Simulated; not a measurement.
# Decaying states in the gap of RbBiSO

Wanted: the relaxed cell of RbBiSO, its band edges and its decay constants. It is built by putting O for part of the S in the RbBiS2 structure of space group R-3m, with the volume rescaled by atomic radii. The parent structure comes from the Materials Project.

Calculated with an electronic-structure code; PBEsol DFT, plane waves, PAW files, in the first sound run; inputs show where later runs differ.

The structure was built from a prototype and need not be the compound's stable phase.

## (1) Set-up

The structure is trigonal, space group R3m (No. 160). The conventional cell has a = 4.028 Å, b = 4.028 Å, c = 22.433 Å, α = 90.00°, β = 90.00°, γ = 120.00°. Nearest to Rb lie 3 O at 3.22 Å and 3 S at 3.22 Å. Nearest to Bi lie 3 O at 2.77 Å and 3 S at 2.77 Å. O has 3 Bi at 2.77 Å and 3 Rb at 3.22 Å nearest. Nearest to S lie 3 Bi at 2.77 Å and 3 Rb at 3.22 Å. It derives from RbBiS2. O for part of the S in the RbBiS2 structure of space group R-3m. Farther neighbours and most contacts between anions are not listed.

## (2) Relaxing the new crystal

The substituted atoms don't fit the parent's cell, so cell and atoms relax together. A small smearing keeps the run stable in case the gap closes on the way.

File input.yaml:

```yaml
crystal:
  lattice:
    - [2.0141235393, 1.1628547676, 7.4776448055]
    - [-2.0141235393, 1.1628547676, 7.4776448055]
    - [0.0, -2.3257095351, 7.4776448055]
  atoms:
    - { symbol: Rb, position: [0.5, 0.5, 0.5] }
    - { symbol: Bi, position: [0.0, 0.0, 0.0] }
    - { symbol: O, position: [0.73384964, 0.73384964, 0.73384964] }
    - { symbol: S, position: [0.26615036, 0.26615036, 0.26615036] }
kpoints:
  mp_grid: { grid: [6, 6, 6] }
scf:
  occupations: { method: gaussian, width: 0.03 }
hamiltonian:
  xc: pbesol
output:
  forces: true
  stress: true
relax:
  f_tol: 0.02
  max_steps: 60
  cell: {}
```

The run is started by

```sh
> dft run input.yaml --threads 2 --pin off --max-ram 4096MiB --backend cpu --events-out ev --progress --plain --runs-dir out
```

Numbers of over 12 decimals in the logs are rounded to 6 here.

Log:

```text
basis.fft_grid_basis auto: the FFT boxes are laid along the combinations [[1, 0, -1], [0, 1, -1], [0, 0, 1]] of the cell's own vectors, 4.028, 4.028 and 7.831 Å long. The dense box has 27×27×54 points. Along the cell's own vectors, as sized, it would have 54×54×54, 4.00 times as many. Of the 6 symmetry operations that the crystal satisfies within crystal.symmetry.tolerance (time reversal apart; of a slab, those that  [...]
Engine: dft, aarch64-unknown-linux-gnu
Pseudopotentials: kind: paw
Pseudopotential: Rb, paw, valence charge 9, recommended cutoff 420 eV (normal), Rb.paw
Pseudopotential: Bi, paw, valence charge 15, recommended cutoff 420 eV (normal), Bi.paw
Pseudopotential: O, paw, valence charge 6, recommended cutoff 420 eV (normal), O.paw
Pseudopotential: S, paw, valence charge 6, recommended cutoff 420 eV (normal), S.paw
Functional definition: PBEsol
  exchange = pbesol_x
  correlation = pbesol_c
Crystal: 4 atoms, lattice volume = 105.082 Å³
Basis set: ecut = 420 eV, 2047 PW (Γ), FFT grids on a1−a3, a2−a3, a3, exchange–correlation on 54×54×108 points (8 copies of the dense FFT grid, shifted against one another)
Bands: 22, of which v1, the nominal top of the filled ones, is band 18 counted from 1 (17 counted from 0)
Symmetry: 6 space group operations
Space group: R3m (ITA 160), of the structure as read, at distance tolerance 4.7e-5 Å
k-points: 32 of 216 (time reversal used)
Non-local potential: Rb, projectors of the file, l = 0: 3, l = 1: 2, l = 2: 2
Non-local potential: Bi, projectors of the file, l = 0: 2, l = 1: 2, l = 2: 2, l = 3: 2
Non-local potential: O, projectors of the file, l = 0: 2, l = 1: 2, l = 2: 1
Non-local potential: S, projectors of the file, l = 0: 2, l = 1: 2, l = 2: 2
PAW form: soft (Blöchl's): semilocal exchange-correlation on the pseudo side does not see the compensation charge
PAW frozen core: Rb, regenerated for the run's functional, and the local potential with it (the file was generated under x = pbe(κ = 0.804, μ = 0.219515), c = pbe(β = 0.066725))
PAW frozen core: Bi, regenerated for the run's functional, and the local potential with it (the file was generated under x = pbe(κ = 0.804, μ = 0.219515), c = pbe(β = 0.066725))
PAW frozen core: O, regenerated for the run's functional, and the local potential with it (the file was generated under x = pbe(κ = 0.804, μ = 0.219515), c = pbe(β = 0.066725))
PAW frozen core: S, regenerated for the run's functional, and the local potential with it (the file was generated under x = pbe(κ = 0.804, μ = 0.219515), c = pbe(β = 0.066725))
PAW one-centre angular grid: Rb, 110 points (default); XC on 64 Gauss nodes
PAW one-centre angular grid: Bi, 590 points (default); XC on 64 Gauss nodes
PAW one-centre angular grid: O, 110 points (default); XC on 64 Gauss nodes
PAW one-centre angular grid: S, 110 points (default); XC on 64 Gauss nodes
Initial density: superposition of atomic densities (neutral atoms: chi_scale 0, normalization atom), corrected by the library's trained network
Initial wavefunctions: pseudopotential atomic-orbital guess
Functional: x = pbesol(κ = 0.804, μ = 0.123457), c = pbesol(β = 0.046)
SCF iter   1: F=—  HF=-16905.340861 eV  |F-HF|=—  |Δ(HF+E_count)|=         —  Δρ=7.85e-3  dr2=7.51e-2  ethr=1.77e-3  ⟨swp⟩=7.0  Hψ=3675  notcnv=0
preconditioner: auto → Resta (q_TF=auto, 2.282 Å⁻¹)  ε∞=4.2  [insulator: Δε(μ)=0.852 eV  Ē_g=9.946 eV  σ=0.030 eV  W_gap=1.00  n_scr=28 (ndim 8)  ℏωp=17.7 eV  f_vac=0.048  D(μ)=0.00/eV (n_scr^D=0)  ε∞_Penn≈4.2]
SCF iter   2: F=—  HF=-16905.333698 eV  |F-HF|=—  |Δ(HF+E_count)|=   7.16e-3  Δρ=6.94e-3  dr2=7.01e-2  ethr=2.09e-4  ⟨swp⟩=2.0  Hψ=1472  notcnv=0
SCF iter   3: F=—  HF=-16905.325650 eV  |F-HF|=—  |Δ(HF+E_count)|=   8.05e-3  Δρ=1.75e-3  dr2=3.53e-3  ethr=1.95e-4  ⟨swp⟩=2.0  Hψ=920  notcnv=0
SCF iter   4: F=—  HF=-16905.325171 eV  |F-HF|=—  |Δ(HF+E_count)|=   4.79e-4  Δρ=5.41e-4  dr2=3.48e-4  ethr=9.80e-6  ⟨swp⟩=2.0  Hψ=798  notcnv=0
SCF iter   5: F=—  HF=-16905.325160 eV  |F-HF|=—  |Δ(HF+E_count)|=   1.03e-5  Δρ=1.36e-4  dr2=2.39e-5  ethr=9.67e-7  ⟨swp⟩=2.8  Hψ=1310  notcnv=0
SCF iter   6: F=—  HF=-16905.325190 eV  |F-HF|=—  |Δ(HF+E_count)|=   2.95e-5  Δρ=2.73e-5  dr2=1.12e-6  ethr=6.63e-8  ⟨swp⟩=2.3  Hψ=1041  notcnv=0
SCF iter   7: F=-16905.325191 eV  HF=-16905.325191 eV  |F-HF|=8.97e-8  |Δ(HF+E_count)|=   1.11e-6  Δρ=7.59e-6  dr2=9.10e-8  ethr=2.78e-10  ⟨swp⟩=3.8  Hψ=3122  notcnv=0
SCF 1 converged in 7 iterations: F = -16905.325191 eV  dr2 = 9.10e-8
  greatest PAW one-centre occupation: 0.990 electrons in one spin orbital (limit 2), on the Bi atom at site 1 (counted from 0), in its partial waves of l = 2
relax step   1: F+E_penalty+E_count = -16905.32519113 eV  Δ(F+E_penalty+E_count) = +0.000e0 eV  max|allowed force component| = 2.594e0 eV/Å  Δτ_max = 0.0000 Å  P = -5.157 GPa  Ω = 105.082 Å³  (7 SCF iters, dr2 threshold 1.00e-7 eV, accepted)
Crystal: 4 atoms, lattice volume = 100.854 Å³
Basis set: ecut = 420 eV, 1987 PW (Γ), FFT grids on a1−a3, a2−a3, a3, exchange–correlation on 54×54×108 points (8 copies of the dense FFT grid, shifted against one another)
Initial density: handed on by an earlier stage of this run
Initial wavefunctions: those handed on with the density
iter 1 solved again at ethr=3.92e-4 eV; its pass at ethr=3.10e-3 eV (dr2=1.41e-1 eV) is discarded
SCF iter   1: F=—  HF=-16905.990083 eV  |F-HF|=—  |Δ(HF+E_count)|=         —  Δρ=9.68e-3  dr2=1.41e-1  ethr=3.92e-4  ⟨swp⟩=1.0  Hψ=4284  notcnv=0
preconditioner: auto → Resta (q_TF=auto, 2.298 Å⁻¹)  ε∞=4.1  [insulator: Δε(μ)=1.365 eV  Ē_g=10.275 eV  σ=0.030 eV  W_gap=1.00  n_scr=22 (ndim 8)  ℏωp=18.1 eV  f_vac=0.030  D(μ)=0.00/eV (n_scr^D=0)  ε∞_Penn≈4.1]
SCF iter   2: F=—  HF=-16905.959602 eV  |F-HF|=—  |Δ(HF+E_count)|=   3.05e-2  Δρ=5.50e-3  dr2=2.92e-2  ethr=3.92e-4  ⟨swp⟩=2.0  Hψ=834  notcnv=0
SCF iter   3: F=—  HF=-16905.957395 eV  |F-HF|=—  |Δ(HF+E_count)|=   2.21e-3  Δρ=4.69e-3  dr2=3.49e-2  ethr=8.12e-5  ⟨swp⟩=2.0  Hψ=1216  notcnv=0
SCF iter   4: F=—  HF=-16905.953329 eV  |F-HF|=—  |Δ(HF+E_count)|=   4.07e-3  Δρ=1.63e-3  dr2=2.76e-3  ethr=8.12e-5  ⟨swp⟩=2.0  Hψ=964  notcnv=0
SCF iter   5: F=—  HF=-16905.953249 eV  |F-HF|=—  |Δ(HF+E_count)|=   7.93e-5  Δρ=3.88e-4  dr2=1.86e-4  ethr=7.67e-6  ⟨swp⟩=2.0  Hψ=870  notcnv=0
SCF iter   6: F=—  HF=-16905.953349 eV  |F-HF|=—  |Δ(HF+E_count)|=   1.00e-4  Δρ=9.16e-5  dr2=1.08e-5  ethr=5.16e-7  ⟨swp⟩=2.0  Hψ=918  notcnv=0
SCF iter   7: F=—  HF=-16905.953362 eV  |F-HF|=—  |Δ(HF+E_count)|=   1.28e-5  Δρ=1.84e-5  dr2=5.39e-7  ethr=2.99e-8  ⟨swp⟩=2.0  Hψ=1008  notcnv=0
[...]
preconditioner: auto → Resta (q_TF=auto, 2.340 Å⁻¹)  ε∞=3.2  [insulator: Δε(μ)=1.954 eV  Ē_g=15.250 eV  σ=0.030 eV  W_gap=1.00  n_scr=22 (ndim 8)  ℏωp=22.8 eV  f_vac=0.014  D(μ)=0.00/eV (n_scr^D=0)  ε∞_Penn≈3.2]
SCF iter   2: F=—  HF=-16906.152034 eV  |F-HF|=—  |Δ(HF+E_count)|=   3.28e-2  Δρ=5.64e-3  dr2=2.70e-2  ethr=4.46e-4  ⟨swp⟩=2.4  Hψ=948  notcnv=0
SCF iter   3: F=—  HF=-16906.148045 eV  |F-HF|=—  |Δ(HF+E_count)|=   3.99e-3  Δρ=3.26e-3  dr2=1.82e-2  ethr=7.50e-5  ⟨swp⟩=2.0  Hψ=1376  notcnv=0
SCF iter   4: F=—  HF=-16906.145487 eV  |F-HF|=—  |Δ(HF+E_count)|=   2.56e-3  Δρ=1.51e-3  dr2=1.83e-3  ethr=5.05e-5  ⟨swp⟩=2.0  Hψ=1006  notcnv=0
SCF iter   5: F=—  HF=-16906.145353 eV  |F-HF|=—  |Δ(HF+E_count)|=   1.34e-4  Δρ=3.42e-4  dr2=9.09e-5  ethr=5.07e-6  ⟨swp⟩=2.0  Hψ=1069  notcnv=0
SCF iter   6: F=—  HF=-16906.145401 eV  |F-HF|=—  |Δ(HF+E_count)|=   4.82e-5  Δρ=7.82e-5  dr2=5.44e-6  ethr=2.53e-7  ⟨swp⟩=2.5  Hψ=1052  notcnv=0
SCF iter   7: F=-16906.145406 eV  HF=-16906.145405 eV  |F-HF|=1.80e-7  |Δ(HF+E_count)|=   4.46e-6  Δρ=1.43e-5  dr2=2.03e-7  ethr=1.11e-9  ⟨swp⟩=4.0  Hψ=3293  notcnv=0
SCF 3 converged in 7 iterations: F = -16906.145406 eV  dr2 = 2.03e-7
  greatest PAW one-centre occupation: 0.991 electrons in one spin orbital (limit 2), on the Bi atom at site 1 (counted from 0), in its partial waves of l = 2
relax step   3: F+E_penalty+E_count = -16906.14540560 eV  Δ(F+E_penalty+E_count) = -1.920e-1 eV  max|allowed force component| = 1.093e0 eV/Å  Δτ_max = 0.1468 Å  P = -0.048 GPa  Ω = 90.452 Å³  energy of the carried Pulay correction = +1.351e-2 eV  (7 SCF iters, dr2 threshold 4.00e-7 eV, accepted)
[...]
relax step   4: F+E_penalty+E_count = -16906.21366215 eV  Δ(F+E_penalty+E_count) = -6.826e-2 eV  max|allowed force component| = 1.422e-1 eV/Å  Δτ_max = 0.0619 Å  P = -0.316 GPa  Ω = 90.966 Å³  energy of the carried Pulay correction = +1.300e-2 eV  (7 SCF iters, dr2 threshold 4.00e-7 eV, accepted)
[...]
relax step   5: F+E_penalty+E_count = -16906.22053272 eV  Δ(F+E_penalty+E_count) = -6.871e-3 eV  max|allowed force component| = 3.609e-2 eV/Å  Δτ_max = 0.0380 Å  P = +0.111 GPa  Ω = 89.977 Å³  energy of the carried Pulay correction = +1.398e-2 eV  (6 SCF iters, dr2 threshold 4.00e-7 eV, accepted)
[...]
relax step   6: F+E_penalty+E_count = -16906.22063481 eV  Δ(F+E_penalty+E_count) = -1.021e-4 eV  max|allowed force component| = 1.057e-2 eV/Å  Δτ_max = 0.0115 Å  P = -0.014 GPa  Ω = 90.282 Å³  energy of the carried Pulay correction = +1.368e-2 eV  (6 SCF iters, dr2 threshold 1.10e-7 eV, accepted)
[...]
relax step   7: F+E_penalty+E_count = -16906.21427124 eV  Δ(F+E_penalty+E_count) = +6.364e-3 eV  max|allowed force component| = 1.094e-2 eV/Å  Δτ_max = 0.0000 Å  P = -0.147 GPa  Ω = 90.282 Å³  stress off target by 1.55e-1 GPa  SCF on the basis re-selected at this cell (its energy is not comparable with the rows above)  (7 SCF iters)
[...]
relax step   8: F+E_penalty+E_count = -16906.21461544 eV  Δ(F+E_penalty+E_count) = -3.442e-4 eV  max|allowed force component| = 2.112e-2 eV/Å  Δτ_max = 0.0042 Å  P = +0.028 GPa  Ω = 89.999 Å³  energy of the carried Pulay correction = +2.593e-4 eV  (6 SCF iters, dr2 threshold 6.01e-8 eV, accepted)
[...]
relax step   9: F+E_penalty+E_count = -16906.21467371 eV  Δ(F+E_penalty+E_count) = -5.827e-5 eV  max|allowed force component| = 1.737e-3 eV/Å  Δτ_max = 0.0020 Å  P = -0.002 GPa  Ω = 90.018 Å³  energy of the carried Pulay correction = +2.482e-4 eV  (5 SCF iters, dr2 threshold 2.79e-8 eV, accepted)
iter 1 solved again at ethr=2.41e-7 eV; its pass at ethr=3.10e-3 eV (dr2=8.68e-5 eV) is discarded
SCF iter   1: F=—  HF=-16906.214339 eV  |F-HF|=—  |Δ(HF+E_count)|=         —  Δρ=1.59e-5  dr2=5.26e-8  ethr=2.41e-7  ⟨swp⟩=3.2  Hψ=5831  notcnv=0
eigensolver tolerance schedule: the retry pair's looser diagonalisation over-reported the residual by 1650.70 of it (diagonalisation noise at 0.15 of the residual, at the tolerance the schedule requests for it); recorded, not acted on — ethr = c·dr2/N_el stays at c = 1.0e-1
preconditioner: auto → Resta (q_TF=auto, 2.342 Å⁻¹)  ε∞=3.2  [insulator: Δε(μ)=1.698 eV  Ē_g=15.254 eV  σ=0.030 eV  W_gap=1.00  n_scr=22 (ndim 8)  ℏωp=22.8 eV  f_vac=0.018  D(μ)=0.00/eV (n_scr^D=0)  ε∞_Penn≈3.2]
SCF iter   2: F=—  HF=-16906.214358 eV  |F-HF|=—  |Δ(HF+E_count)|=   1.81e-5  Δρ=8.46e-6  dr2=3.50e-8  ethr=1.46e-10  ⟨swp⟩=3.0  Hψ=1408  notcnv=0
SCF iter   3: F=—  HF=-16906.214358 eV  |F-HF|=—  |Δ(HF+E_count)|=   1.11e-8  Δρ=5.33e-6  dr2=1.68e-8  ethr=9.71e-11  ⟨swp⟩=2.0  Hψ=892  notcnv=0
SCF iter   4: F=—  HF=-16906.214358 eV  |F-HF|=—  |Δ(HF+E_count)|=   2.31e-9  Δρ=6.00e-7  dr2=3.69e-10  ethr=4.66e-11  ⟨swp⟩=2.0  Hψ=1080  notcnv=0
SCF iter   5: F=—  HF=-16906.214358 eV  |F-HF|=—  |Δ(HF+E_count)|=  1.82e-10  Δρ=2.86e-7  dr2=7.64e-11  ethr=1.03e-12  ⟨swp⟩=2.1  Hψ=900  notcnv=0
SCF iter   6: F=-16906.214358 eV  HF=-16906.214358 eV  |F-HF|=0.00e0  |Δ(HF+E_count)|=  5.82e-11  Δρ=7.65e-8  dr2=7.21e-12  ethr=1.00e-12  ⟨swp⟩=5.0  Hψ=2679  notcnv=0
SCF 10 converged in 6 iterations: F = -16906.214358 eV  dr2 = 7.21e-12
relax step  10: F+E_penalty+E_count = -16906.21435753 eV  Δ(F+E_penalty+E_count) = +3.162e-4 eV  max|allowed force component| = 1.703e-3 eV/Å  Δτ_max = 0.0000 Å  P = -0.005 GPa  Ω = 90.018 Å³  stress off target by 9.56e-3 GPa  SCF on the basis re-selected at this cell (its energy is not comparable with the rows above)  (6 SCF iters)
basis re-selected at this cell: Δ(F+E_penalty+E_count) = +3.162e-4 eV, ΔP = -0.003 GPa vs the last step (what re-selecting the basis moved, of the pressure what is left beyond the Pulay correction that the steps carried, after the strain that the cell walked since its last selection, with what the two solves' SCF thresholds leave and, on support functions, any second-order correction that the steps lacked; it is no m [...]
SCF converged after 6 iterations
Free energy (F): -16906.214358 eV
Harris-Foulkes:  -16906.214358 eV  (|F-HF|=0.00e0)
Internal energy: -16906.214358 eV  (E = F + TS)
E sigma→0 (E₀):  -16906.214358 eV
Fermi energy:    8.354278 eV
--- Per-component energies (eV) ---
  E_band       = -160.558927
  E_kinetic    = 775.093386
  E_local      = -2776.863204  (includes V_loc(G=0)·N_el)
  E_nonlocal   = 816.909653
  E_hartree    = 926.560828
  E_xc         = -450.733840
  E_vxc        = -463.967116  (∫ρ·V_xc dr)
  E_paw        = -13813.985840  (= ΣΔE_a)
  E_vpaw       = -364.855139  (= ΣTr[D̂ρ^β])
  E_aug_tail   = 0.001864  (compensation charges beyond the density's cutoff)
  E_ewald      = -2383.507864
  E_core_change = 0.310660  (= ΣΔE_core)
  E_smearing   = -0.000000  (= −TS)
  E_closure    = -0.000000  (closes the sum)
  Σ components = -16906.214358   (vs F -16906.214358, Δ=0.00e0)
--- Forces (eV/Å), atoms counted from 1 ---
  atom   1  Rb     0.00000000     0.00000000     0.00035425
  atom   2  Bi    -0.00000000    -0.00000000    -0.00017099
  atom   3  O      0.00000000    -0.00000000    -0.00170333
  atom   4  S     -0.00000000     0.00000000     0.00151946
  max |Σ_I F_I| component: 6.02e-7 eV/Å
--- Stress (GPa, compression-positive) ---
       -0.003169       0.000000       0.000000
        0.000000      -0.003169      -0.000000
        0.000000      -0.000000      -0.009559
  P = ⅓ Tr σ = -0.0053 GPa (-0.053 kbar)
--- Relaxed structure (8 steps of the walk, 8 accepted, 2 SCFs on fresh bases) ---
  F+E_penalty+E_count = -16906.21435753 eV   max|allowed force component| = 1.703e-3 eV/Å   (the final SCF, on the basis selected at the relaxed cell)
  cell:  # Å, volume = 90.0181 Å³
    - [1.911946, 1.103862, 7.108667]
    - [-1.911946, 1.103862, 7.108667]
    - [0, -2.207725, 7.108667]
  atoms:
    - { symbol: Rb, position: [0.488766, 0.488766, 0.488766] }
    - { symbol: Bi, position: [0.012631, 0.012631, 0.012631] }
    - { symbol: O, position: [0.731940, 0.731940, 0.731940] }
    - { symbol: S, position: [0.266663, 0.266663, 0.266663] }
```

Run time: 28 s. Hardware: 2 threads of Arm Neoverse V2, shared host; peak memory 0.38 GiB; 55 s of CPU time.

Relaxation path:

| step | energy less that of the first step (eV) | largest force component (eV/Å) | pressure (GPa) | volume (Å³) |
| --- | --- | --- | --- | --- |
| 1 | 0.0000 | 2.5937 | -5.16 | 105.08 |
| 2 | -0.6282 | 0.6937 | -5.11 | 100.85 |
| 3 | -0.8202 | 1.0929 | -0.05 | 90.45 |
| 4 | -0.8885 | 0.1422 | -0.32 | 90.97 |
| 5 | -0.8953 | 0.0361 | 0.11 | 89.98 |
| 6 | -0.8954 | 0.0106 | -0.01 | 90.28 |
| 7* | -0.8891 | 0.0109 | -0.15 | 90.28 |
| 8 | -0.8894 | 0.0211 | 0.03 | 90.00 |
| 9 | -0.8895 | 0.0017 | 0.00 | 90.02 |
| 10* | -0.8892 | 0.0017 | -0.01 | 90.02 |

Relaxation steps marked * repeat the geometry before them on a plane-wave basis chosen anew for their cell, so energy and pressure can jump there.

Forces are held to the 6 operations that the run works with; a distortion that breaks them can't arise in this run.

| conventional cell, symmetrised | before | after | change |
| --- | --- | --- | --- |
| a (Å) | 4.028 | 3.824 | -5.1 % |
| b (Å) | 4.028 | 3.824 | -5.1 % |
| c (Å) | 22.433 | 21.326 | -4.9 % |
| volume (Å³/atom) | 26.27 | 22.50 | -14.3 % |

The atoms that moved most (Å, as changes of fractional coordinates times the final cell):

| atom | dx | dy | dz | length |
| --- | --- | --- | --- | --- |
| Bi2 | 0.000 | 0.000 | 0.269 | 0.269 |
| Rb1 | 0.000 | 0.000 | -0.240 | 0.240 |
| O3 | 0.000 | 0.000 | -0.041 | 0.041 |
| S4 | 0.000 | 0.000 | 0.011 | 0.011 |

Final coordinates:

```cif
data_structure
_symmetry_space_group_name_H-M 'P 1'
_symmetry_Int_Tables_number 1
_cell_length_a 7.4436
_cell_length_b 7.4436
_cell_length_c 7.4436
_cell_angle_alpha 29.767
_cell_angle_beta 29.767
_cell_angle_gamma 29.767
_cell_volume 90.02
loop_
_atom_site_label
_atom_site_type_symbol
_atom_site_fract_x
_atom_site_fract_y
_atom_site_fract_z
_atom_site_occupancy
Rb1 Rb 0.48877 0.48877 0.48877 1
Bi2 Bi 0.01263 0.01263 0.01263 1
O3 O 0.73194 0.73194 0.73194 1
S4 S 0.26666 0.26666 0.26666 1
```

This step gave:

```yaml
free_energy: -16906.2144 eV
fermi_energy: 8.354 eV
pressure: -0.005299 GPa
```

The largest force component on a free atom ends at 0.0017 eV/Å.

(Continued in part 2 of 3.)

[Logs are printed without paths, hosts, clocks, repeated set-up lines and the standing remarks that a program may print on its own settings, such as how far it seeks lower states.]

[Hosts, paths, dates, database ids (printed as entryN), source tags and the programs' standing remarks are cut or masked in the printed files.]
